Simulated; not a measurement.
Two G0W0 runs on WS2 (2H monolayer).

The cell holds 3 atoms: 1 W and 2 S. Its edges and angles: a = 3.124 Å, b = 3.124 Å, c = 29.500 Å, α = 90.0°, β = 90.0°, γ = 120.0°. Vacuum lies along c.

```
W S
1.0
     3.12387    0.00000    0.00000
    -1.56194    2.70535    0.00000
     0.00000    0.00000   29.50000
W S
1 2
Direct
  0.33333 0.66667 0.50000
  0.66667 0.33333 0.55331
  0.66667 0.33333 0.44669
```

The structure was relaxed with PBEsol-D3(BJ). The runs that relaxed it are not among those shown. Spin-orbit coupling is left out unless a run names it. PAW set soft_1, made with PBE.

The first (start PBEsol, 9×9×1 mesh, 483 empty bands, screening to 90 eV; 1 × NVIDIA H100 80GB HBM3 (shared by 6 runs) with 3 threads of AMD EPYC 7R13 (Zen 3), shared host) gave, on its mesh: starting gap 2.04 eV, G0W0 gap 2.86 eV, mean of 1 + 4πα/V (set by the cell height) 2.77, 58 s.

The second gave: starting gap 2.04 eV, G0W0 gap 2.83 eV, mean of 1 + 4πα/V (set by the cell height) 2.80, 23 s.

Q: What was changed in the input? Choose among start, files, mesh, bands and cutoff, frequency model or another key.

Changed: empty bands from 483 to 200 and screening cutoff (eV) from 90.0 to 50. The starting gap stayed, which rules out the functional and points to the GW step. Other changes could give like numbers; this is the one that was made.

Limits: not at the basis limit; coarse mesh for a sheet; no spin-orbit coupling.

[Paths, hosts, dates, memory and timing lines, banners, echoed tables and standing remarks are left out of the program output.]

[Logs are printed without paths, hosts, clocks, repeated set-up lines and the standing remarks that a program may print on its own settings, such as how far it seeks lower states.]

[Runs of the session that timed out or met a known fault of the program may be left out.]

[Cells called generated may have been cut or substituted from an entry of the Crystallography Open Database or the Materials Project.]

[Hosts, paths, dates, database ids (printed as entryN), source tags and the programs' standing remarks are cut or masked in the printed files.]
